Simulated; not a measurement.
Computed results, one entry a study.

```json
{"subject": "Stack of 1T-SnSSe under alpha-Ga2S3 ferroelectric layer, upper layer turned by 180° in a perpendicular field", "lattice_ang": [[3.6582, -0.0, -0.0], [-1.8291, 3.1681, 0.0], [0.0, 0.0, 30.6917]], "atoms": [["Se", 0.6667, 0.3333, 0.2932], ["Sn", 1.0, 0.0, 0.347], ["S", 0.3333, 0.6667, 0.3956], ["S", 0.3333, 0.6667, 0.5149], ["Ga", 1.0, 0.0, 0.5485], ["S", 1.0, 0.0, 0.6204], ["Ga", 0.6667, 0.3333, 0.67], ["S", 0.3333, 0.6667, 0.7068]], "method": "plane-wave DFT, PBE-D3(BJ), built-in PAW (and 1 further level or step)", "program": "unnamed code", "settings_of_one_run": "cutoff 420 eV, 18×18×1 k-mesh, smearing width 0.02585 eV, 2 layers, PAW set soft 2", "cost": "4 runs, 16 min in all on 4 threads of Intel Xeon at 2.50GHz (Skylake/Cascade Lake), shared host (the runs of this entry)", "notes": "The program’s warnings: xc potential rough in thin density. Semilocal functionals give gaps that are too small, and excitons are not included. Spin-orbit coupling is left out, which matters for the bands of elements this heavy.", "results": {"gap_without_field": "0.256 eV", "ionisation_energy_upper_face": "6.89 eV", "electron_affinity_upper_face": "6.63 eV", "step_between_the_vacuum_levels": "1.70 eV", "equivalent_conductor_thickness_atoms_held": "13.1 Å"}}
```

```json
{"subject": "1T-ZrS2 bilayer (AB) in a perpendicular field", "lattice_ang": [[3.6457, 0.0, -0.0], [-1.8228, 3.1572, -0.0], [0.0, 0.0, 26.8102]], "atoms": [["S", 0.6667, 0.3333, 0.3357], ["Zr", 0.0, 0.0, 0.3901], ["S", 0.3333, 0.6667, 0.4444], ["S", 1.0, 1.0, 0.5556], ["Zr", 0.3333, 0.6667, 0.6099], ["S", 0.6667, 0.3333, 0.6643]], "method": "plane-wave DFT, PBE-D3(BJ), built-in PAW (and 1 further level or step)", "program": "unnamed code", "settings_of_one_run": "cutoff 420 eV, 18×18×1 k-mesh, smearing width 0.02585 eV, 2 layers, stack 1T-ZrS2 bilayer (AB), PAW set soft 2", "cost": "12 runs, 10 min in all on 4 threads of Intel Xeon at 2.50GHz (Skylake/Cascade Lake), shared host (the runs of this entry)", "notes": "The program’s warnings: xc potential rough in thin density. Semilocal functionals give gaps that are too small, and excitons are not included. Spin-orbit coupling is left out.", "results": {"gap_without_field": "0.932 eV", "ionisation_energy_upper_face": "6.38 eV", "electron_affinity_upper_face": "5.45 eV", "equivalent_conductor_thickness_atoms_held": "9.57 Å"}}
```

[Logs are printed without paths, hosts, clocks, repeated set-up lines and the standing remarks that a program may print on its own settings, such as how far it seeks lower states.]

[Hosts, paths, dates, database ids (printed as entryN), source tags and the programs' standing remarks are cut or masked in the printed files.]

[Maps of the electrostatic potential energy from the program leave out the sawtooth potential of an applied field or a dipole correction, so their vacuum need not be flat; planar profiles and work functions include it.]
